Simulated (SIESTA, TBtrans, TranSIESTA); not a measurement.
# Transport through 11 atomic layers of ZnS(001), S-terminated, between Pd(100) leads (relaxed at zero bias, lead layers held), part 2 of 2

Aim: how much does the transmission of 11 atomic layers of ZnS(001), S-terminated, between Pd(100) leads (relaxed at zero bias, lead layers held) hang on the level of theory, and what does each level cost? The current runs along the third cell vector; the first and last atoms are layers of the leads.

SIESTA 5.4.2, TranSIESTA 5.4.2 and TBtrans 5.4.2; PBE, numerical atomic orbitals (DZP), PseudoDojo norm-conserving files converted to PSML; other levels are named step by step (the session's first sound run).

So far, conductance (G₀): step 6 (T(E) at 0 V) 0.00313. Also open channels of the lead: step 6 3.16.

In doubt: a PseudoDojo file used here is known to give poor structures and forces (steps 7, 8, 11, 12), which bears on pressures, cells, forces and phonons.

## Step 7: Self-consistent junction, 0 V, case basis SZP, periodic cell

This step: PBE, numerical atomic orbitals (SZP), PseudoDojo norm-conserving files converted to PSML; periodic run of the junction (SIESTA 5.4.2).

Changed here: basis SZP, periodic cell. A smaller basis is cheaper as a rule and a larger one more complete; the conductance shows what that is worth. The electrode was run again at this level first.

DEV.fdf reads:

```
SystemLabel DEV
NumberOfAtoms 37
NumberOfSpecies 3
%block ChemicalSpeciesLabel
  1 46 Pd
  2 16 S
  3 30 Zn
%endblock ChemicalSpeciesLabel
LatticeConstant 1.0 Ang
%block LatticeVectors
  3.940000 0.000000 0.000000
  0.000000 3.940000 0.000000
  0.000000 0.000000 40.133425
%endblock LatticeVectors
AtomicCoordinatesFormat Ang
%block AtomicCoordinatesAndAtomicSpecies
  0.000000 0.000000 0.985000 1
  1.970000 1.970000 0.985000 1
  1.970000 0.000000 2.955000 1
  0.000000 1.970000 2.955000 1
  0.000000 0.000000 4.925000 1
  1.970000 1.970000 4.925000 1
  1.970000 0.000000 6.895000 1
  0.000000 1.970000 6.895000 1
  0.000000 0.000000 8.896941 1
  1.970000 1.970000 8.836496 1
  1.970000 0.000000 10.802006 1
  -0.000000 1.970000 10.951852 1
  -0.000000 -0.000000 12.381287 2
  1.970000 0.000000 13.760049 3
  1.970000 1.970000 15.085469 2
  0.000000 1.970000 16.419584 3
  -0.000000 0.000000 17.750244 2
  1.970000 0.000000 19.082770 3
  1.970000 1.970000 20.414741 2
  0.000000 1.970000 21.745934 3
  -0.000000 -0.000000 23.078818 2
  1.970000 -0.000000 24.404561 3
  1.970000 1.970000 25.782471 2
  1.970000 -0.000000 27.362887 1
  0.000000 1.970000 27.211932 1
  -0.000000 0.000000 29.329501 1
  1.970000 1.970000 29.268026 1
  1.970000 -0.000000 31.264208 1
  -0.000000 1.970000 31.271044 1
  0.000000 0.000000 33.238425 1
  1.970000 1.970000 33.238425 1
  1.970000 0.000000 35.208425 1
  0.000000 1.970000 35.208425 1
  0.000000 0.000000 37.178425 1
  1.970000 1.970000 37.178425 1
  1.970000 0.000000 39.148425 1
  0.000000 1.970000 39.148425 1
%endblock AtomicCoordinatesAndAtomicSpecies
XC.Functional GGA
XC.Authors PBE
PAO.BasisSize SZP
PAO.EnergyShift 0.01 Ry
PAO.SplitNorm 0.15
Mesh.Cutoff 300 Ry
ElectronicTemperature 300 K
Spin non-polarized
MaxSCFIterations 200
SCF.MustConverge true
SCF.DM.Tolerance 0.0001
SCF.H.Tolerance 0.001 eV
SCF.Mixer.Method Pulay
SCF.Mixer.Weight 0.05
SCF.Mixer.History 10
WriteMullikenPop 1
%block kgrid.MonkhorstPack
  8 0 0 0.0
  0 8 0 0.0
  0 0 2 0.0
%endblock kgrid.MonkhorstPack
%block TS.Elecs
  Left
  Right
%endblock TS.Elecs
%block TS.Elec.Left
  HS ELEC.TSHS
  DM-init bulk
  chemical-potential Left
  semi-inf-direction -A3
  electrode-position 1
  bulk true
  Eta 0.0001 eV
  Out-of-core true
  tbt.Out-of-core false
%endblock TS.Elec.Left
%block TS.Elec.Right
  HS ELEC.TSHS
  DM-init bulk
  chemical-potential Right
  semi-inf-direction +A3
  electrode-position end -1
  bulk true
  Eta 0.0001 eV
  Out-of-core true
  tbt.Out-of-core false
%endblock TS.Elec.Right
%block TS.ChemPots
  Left
  Right
%endblock TS.ChemPots
%block TS.ChemPot.Left
  mu V/2
  contour.eq
    begin
      C-Left
      T-Left
    end
%endblock TS.ChemPot.Left
%block TS.Contour.C-Left
  part circle
  from -150.0 eV + V/2 to -10 kT + V/2
  points 40
  method g-legendre
%endblock TS.Contour.C-Left
%block TS.Contour.T-Left
  part tail
  from prev to inf
  points 10
  method g-fermi
%endblock TS.Contour.T-Left
%block TS.ChemPot.Right
  mu -V/2
  contour.eq
    begin
      C-Right
      T-Right
    end
%endblock TS.ChemPot.Right
%block TS.Contour.C-Right
  part circle
  from -150.0 eV - V/2 to -10 kT - V/2
  points 40
  method g-legendre
%endblock TS.Contour.C-Right
%block TS.Contour.T-Right
  part tail
  from prev to inf
  points 10
  method g-fermi
%endblock TS.Contour.T-Right
TS.Elecs.Neglect.Principal true
TS.Contours.Eq.Pole 2.5 eV
%block TS.Contours.nEq
  neq
%endblock TS.Contours.nEq
%block TS.Contour.nEq.neq
  part line
  from -|V|/2 - 5 kT to |V|/2 + 5 kT
  delta 0.02 eV
  method mid-rule
%endblock TS.Contour.nEq.neq
Diag.ParallelOverK true
SaveElectrostaticPotential true
DM.UseSaveDM true
SolutionMethod diagon
TS.HS.Save true
```

Started as:

```sh
$ OMP_NUM_THREADS=1 mpirun -n 4 siesta DEV.fdf > szp.scf0.out
```

Run time: 7.3 min. Hardware: 4 MPI ranks of Arm Neoverse V2, shared host; peak memory 1.3 GiB.

Counted from each run's Fermi level, the end layer's on-site energies lie 0.011 eV from those of the bulk electrode, a small step on average. The largest force on an atom between the electrode layers is 0.38 eV/Å.

## Step 8: T(E) at 0 V (run 2)

This step: PBE, numerical atomic orbitals (SZP), PseudoDojo norm-conserving files converted to PSML; Hamiltonian of the periodic cell between leads' self-energies (TBtrans 5.4.2).

TBT.fdf reads:

```
TS.Voltage 0 eV
TBT.HS DEV.TSHS
%block TBT.k
  14 0 0 0.0
  0 14 0 0.0
  0 0 1 0.0
%endblock TBT.k
%block TBT.Contour.line
  from -0.62 eV to 0.62 eV
  delta 0.04 eV
  method mid-rule
%endblock TBT.Contour.line
TBT.T.Bulk true
TBT.DOS.Gf true
TBT.T.Eig 0
TBT.Elecs.Eta 0.0001 eV
%include DEV.fdf
```

Started as:

```sh
$ OMP_NUM_THREADS=1 mpirun -n 4 tbtrans TBT.fdf > szp.tbt0.out
```

It took 84 s on 4 MPI ranks; peak memory 0.2 GiB.

One spin. The transmission by energy, zero at the Fermi level:

| energy (eV) | transmission |
| --- | --- |
| -0.600 | 1.9e-4 |
| -0.560 | 1.8e-4 |
| -0.520 | 1.9e-4 |
| -0.480 | 1.5e-4 |
| -0.440 | 1.6e-4 |
| -0.400 | 2.0e-4 |
| -0.360 | 1.9e-4 |
| -0.320 | 2.0e-4 |
| -0.280 | 2.0e-4 |
| -0.240 | 2.2e-4 |
| -0.200 | 2.8e-4 |
| -0.160 | 3.8e-4 |
| -0.120 | 3.3e-4 |
| -0.080 | 3.2e-4 |
| -0.040 | 4.0e-4 |
| 0.000 | 3.9e-4 |
| 0.040 | 2.8e-4 |
| 0.080 | 2.4e-4 |
| 0.120 | 0.00195 |
| 0.160 | 2.4e-4 |
| 0.200 | 1.1e-4 |
| 0.240 | 9.6e-5 |
| 0.280 | 2.6e-4 |
| 0.320 | 0.00202 |
| 0.360 | 1.5e-4 |
| 0.400 | 9.3e-5 |
| 0.440 | 8.0e-5 |
| 0.480 | 7.7e-5 |
| 0.520 | 5.3e-5 |
| 0.560 | 4.5e-5 |
| 0.600 | 4.0e-5 |

The conductance is 3.6e-4 G0, 0.12 times that of the case periodic cell. Per area that is a resistance of 5.52 Ω µm².

## Step 9: Self-consistent junction, 0 V, case functional LDA, periodic cell

This step: LDA, numerical atomic orbitals (DZP), PseudoDojo norm-conserving files converted to PSML; periodic run of the junction (SIESTA 5.4.2).

Changed here: functional LDA, periodic cell. The functional moves the levels of the channel against the Fermi level. The electrode was run again at this level first.

Changes to DEV.fdf since step 7:

```diff
@@ -54,5 +54,5 @@
 %endblock AtomicCoordinatesAndAtomicSpecies
-XC.Functional GGA
-XC.Authors PBE
-PAO.BasisSize SZP
+XC.Functional LDA
+XC.Authors PW92
+PAO.BasisSize DZP
 PAO.EnergyShift 0.01 Ry
@@ -87,3 +87,3 @@
   Eta 0.0001 eV
-  Out-of-core true
+  Out-of-core false
   tbt.Out-of-core false
@@ -98,3 +98,3 @@
   Eta 0.0001 eV
-  Out-of-core true
+  Out-of-core false
   tbt.Out-of-core false
```

Started as:

```sh
$ OMP_NUM_THREADS=1 mpirun -n 4 siesta DEV.fdf > lda.scf0.out
```

Wall time 15 min (4 MPI ranks); peak memory 1.5 GiB.

Counted from each run's Fermi level, the end layer's on-site energies lie 0.0057 eV from those of the bulk electrode, a small step on average. The largest force on an atom between the electrode layers is 0.41 eV/Å.

## Step 10: Transmission at zero bias

This step: LDA, numerical atomic orbitals (DZP), PseudoDojo norm-conserving files converted to PSML; Hamiltonian of the periodic cell between leads' self-energies (TBtrans 5.4.2).

TBT.fdf is that of step 8.

Started as:

```sh
$ OMP_NUM_THREADS=1 mpirun -n 4 tbtrans TBT.fdf > lda.tbt0.out
```

Wall time 4.5 min (4 MPI ranks); peak memory 0.23 GiB.

One spin. Table of transmission by energy, zero at the Fermi level:

energy (eV), transmission and a bar from the least value:
```
   -0.600    0.00160 
   -0.560    0.00167 
   -0.480    0.00175 #
   -0.440    0.00191 ##
   -0.360    0.00219 ###
   -0.320    0.00236 ####
   -0.240    0.00273 #######
   -0.200    0.00302 ########
   -0.160    0.00347 ###########
   -0.080    0.00425 ###############
   -0.040    0.00445 ################
    0.000    0.00592 #########################
    0.040    0.00465 ##################
    0.080    0.00433 ################
    0.120    0.00679 ##############################
    0.160    0.00488 ###################
    0.200    0.00358 ###########
    0.240    0.00223 ####
    0.280    0.00567 ########################
    0.320    0.00286 #######
    0.360    0.00301 ########
    0.440    0.00330 ##########
    0.480    0.00371 ############
    0.560    0.00477 ##################
    0.600    0.00551 #######################
```

The conductance is 0.00499 G0, 1.6 times that of the case periodic cell. That is a thermal mean; T at the Fermi level itself gives 0.00592 G0, and T(E) is not smooth near it. The layers next to the electrodes carry up to 231 times the density of states of their neighbours, as a mean over the energy window, which a clean join to the bulk electrodes would not give, so these densities of states aren't the junction's own. In two junctions of this kind that were run again with their own Hamiltonian in the electrode layers, the excess vanished and the conductance moved by 4 and 5 % (one of them with a smaller broadening too); single k-points can move more. Per area that is a resistance of 0.401 Ω µm².

## Step 11: Self-consistent junction, 0 V

This step: PBE, numerical atomic orbitals (DZP), PseudoDojo norm-conserving files converted to PSML; periodic run of the junction (SIESTA 5.4.2).

 The transverse mesh named in this case acts in the transmission step alone.

Changes to DEV.fdf since step 9:

```diff
@@ -54,4 +54,4 @@
 %endblock AtomicCoordinatesAndAtomicSpecies
-XC.Functional LDA
-XC.Authors PW92
+XC.Functional GGA
+XC.Authors PBE
 PAO.BasisSize DZP
```

Started as:

```sh
$ OMP_NUM_THREADS=1 mpirun -n 4 siesta DEV.fdf > dense.scf0.out
```

Run time: 18 min. Hardware: 4 MPI ranks; peak memory 1.6 GiB.

Counted from each run's Fermi level, the end layer's on-site energies lie 0.0059 eV from those of the bulk electrode, a small step on average.

## Step 12: Transmission at zero bias

This step: PBE, numerical atomic orbitals (DZP), PseudoDojo norm-conserving files converted to PSML; Hamiltonian of the periodic cell between leads' self-energies (TBtrans 5.4.2).

Changes to TBT.fdf since step 10:

```diff
@@ -3,4 +3,4 @@
 %block TBT.k
-  14 0 0 0.0
-  0 14 0 0.0
+  28 0 0 0.0
+  0 28 0 0.0
   0 0 1 0.0
```

Started as:

```sh
$ OMP_NUM_THREADS=1 mpirun -n 4 tbtrans TBT.fdf > dense.tbt0.out
```

Wall time 17 min (4 MPI ranks); peak memory 0.24 GiB.

One spin. Table of transmission by energy, zero at the Fermi level:

| energy (eV) | transmission |
| --- | --- |
| -0.600 | 0.00104 |
| -0.560 | 0.00107 |
| -0.520 | 0.00111 |
| -0.480 | 0.00114 |
| -0.440 | 0.00120 |
| -0.400 | 0.00126 |
| -0.360 | 0.00133 |
| -0.320 | 0.00141 |
| -0.280 | 0.00150 |
| -0.240 | 0.00165 |
| -0.200 | 0.00183 |
| -0.160 | 0.00216 |
| -0.120 | 0.00233 |
| -0.080 | 0.00275 |
| -0.040 | 0.00282 |
| 0.000 | 0.00320 |
| 0.040 | 0.00664 |
| 0.080 | 0.00767 |
| 0.120 | 0.00338 |
| 0.160 | 0.00288 |
| 0.200 | 0.00339 |
| 0.240 | 0.00239 |
| 0.280 | 0.00342 |
| 0.320 | 0.00451 |
| 0.360 | 0.00313 |
| 0.400 | 0.00404 |
| 0.440 | 0.00213 |
| 0.480 | 0.00213 |
| 0.520 | 0.00222 |
| 0.560 | 0.00242 |
| 0.600 | 0.00266 |

The conductance is 0.00409 G0, 31 % over that of the case periodic cell. That is a thermal mean; T at the Fermi level itself gives 0.00320 G0. The layers next to the electrodes carry up to 4.6 times the density of states of their neighbours, as a mean over the energy window, which a clean join to the bulk electrodes would not give, so these densities of states aren't the junction's own. In two junctions of this kind that were run again with their own Hamiltonian in the electrode layers, the excess vanished and the conductance moved by 4 and 5 % (one of them with a smaller broadening too); single k-points can move more. Per area that is a resistance of 0.490 Ω µm².

## Step 13: Levels compared

This step: transmission of one junction over levels of basis, functional and code, with cost (SIESTA post-processed).

The levels are set side by side. They share one geometry, unless a row names other leads, so they differ by the settings that each row names.

Times from shared hosts; unsound rungs are left out. Ladder, by row:

| level | program | T at E_F, sum over listed spins | conductance (G0) | r.m.s. of T(E) from the first row | core-minutes, all zero-bias steps |
| --- | --- | --- | --- | --- | --- |
| periodic cell | TBtrans | 0.003305 | 0.003126 | 0 | 87.46 |
| basis SZP, periodic cell | TBtrans | 3.86e-4 | 3.63e-4 | 0.002412 | 35.77 |
| functional LDA, periodic cell | TBtrans | 0.005917 | 0.004992 | 0.001868 | 80.51 |
| periodic cell, transverse k mesh 28×28 | TBtrans | 0.003199 | 0.004091 | 0.001457 | 144.9 |

1e-10 stands for smaller values and for energies where a level's lead has no channel. Transmission against energy, zero at the Fermi level:

| energy (eV) | periodic cell | basis SZP, periodic cell | functional LDA, periodic cell | periodic cell, transverse k mesh … |
| --- | --- | --- | --- | --- |
| -0.600 | 0.00105 | 1.9e-4 | 0.00160 | 0.00104 |
| -0.520 | 0.00110 | 1.9e-4 | 0.00171 | 0.00111 |
| -0.440 | 0.00118 | 1.6e-4 | 0.00191 | 0.00120 |
| -0.360 | 0.00136 | 1.9e-4 | 0.00219 | 0.00133 |
| -0.240 | 0.00161 | 2.2e-4 | 0.00273 | 0.00165 |
| -0.160 | 0.00213 | 3.8e-4 | 0.00347 | 0.00216 |
| -0.080 | 0.00258 | 3.2e-4 | 0.00425 | 0.00275 |
| 0.000 | 0.00330 | 3.9e-4 | 0.00592 | 0.00320 |
| 0.080 | 0.00249 | 2.4e-4 | 0.00433 | 0.00767 |
| 0.160 | 0.00366 | 2.4e-4 | 0.00488 | 0.00288 |
| 0.240 | 0.00122 | 9.6e-5 | 0.00223 | 0.00239 |
| 0.320 | 0.00918 | 0.00202 | 0.00286 | 0.00451 |
| 0.360 | 0.00289 | 1.5e-4 | 0.00301 | 0.00313 |
| 0.440 | 0.00211 | 8.0e-5 | 0.00330 | 0.00213 |
| 0.520 | 0.00225 | 5.3e-5 | 0.00417 | 0.00222 |
| 0.600 | 0.00269 | 4.0e-5 | 0.00551 | 0.00266 |

## Step 14: Results

| Item | Value |
| --- | --- |
| conductance, periodic cell | 0.00313 G₀ |
| conductance, basis SZP, periodic cell | 3.6e-4 G₀ |
| conductance, functional LDA, periodic cell | 0.00499 G₀ |
| conductance, periodic cell, transverse k mesh 28×28 | 0.00409 G₀ |
| largest force component left on a free atom in the relaxation shown, at its settings | 0.0561 eV/Å |

In words: The conductance is 0.00313 G0 by periodic cell and spans 3.6e-4 (basis SZP, periodic cell) to 0.00499 G0 (functional LDA, periodic cell) over the 4 levels of the ladder counted here; side tests aren't counted. So the choice decides the result. In the case periodic cell the junction passes 0.098 % of what the lead's channels allow, which is tunnelling. Among rungs that give a conductance the cost spans 36 to 145 core-minutes on shared hosts, where costs within about 30 % count as alike and the number of cycles enters too; no other level comes within 10 % of the conductance by periodic cell. In the case basis SZP, periodic cell T(E) doesn't run one way near the Fermi level; it lies from 2.4e-4 to 4.0e-4 within 0.08 eV. T(E) is not on one transverse mesh throughout (14×14 and 28×28), so differences between cases hold the meshes' errors too. The join to the bulk electrodes is poor in 3 of the transmission runs shown, as the density of states beside them shows, so differences of a few per cent between cases aren't significant. The barrier is strained to the lead's lattice, with one termination and registry; semilocal functionals give it too small a gap. Of the session's 16 records, 4 are not shown: repeated electrode runs and relaxations, cycles of the same form as earlier ones, some side tests of settings, or summaries that rest on unsound runs.

[Logs are printed without paths, hosts, clocks, repeated set-up lines and the standing remarks that a program may print on its own settings, such as how far it seeks lower states.]

[Hosts, paths, dates, database ids (printed as entryN), source tags and the programs' standing remarks are cut or masked in the printed files.]
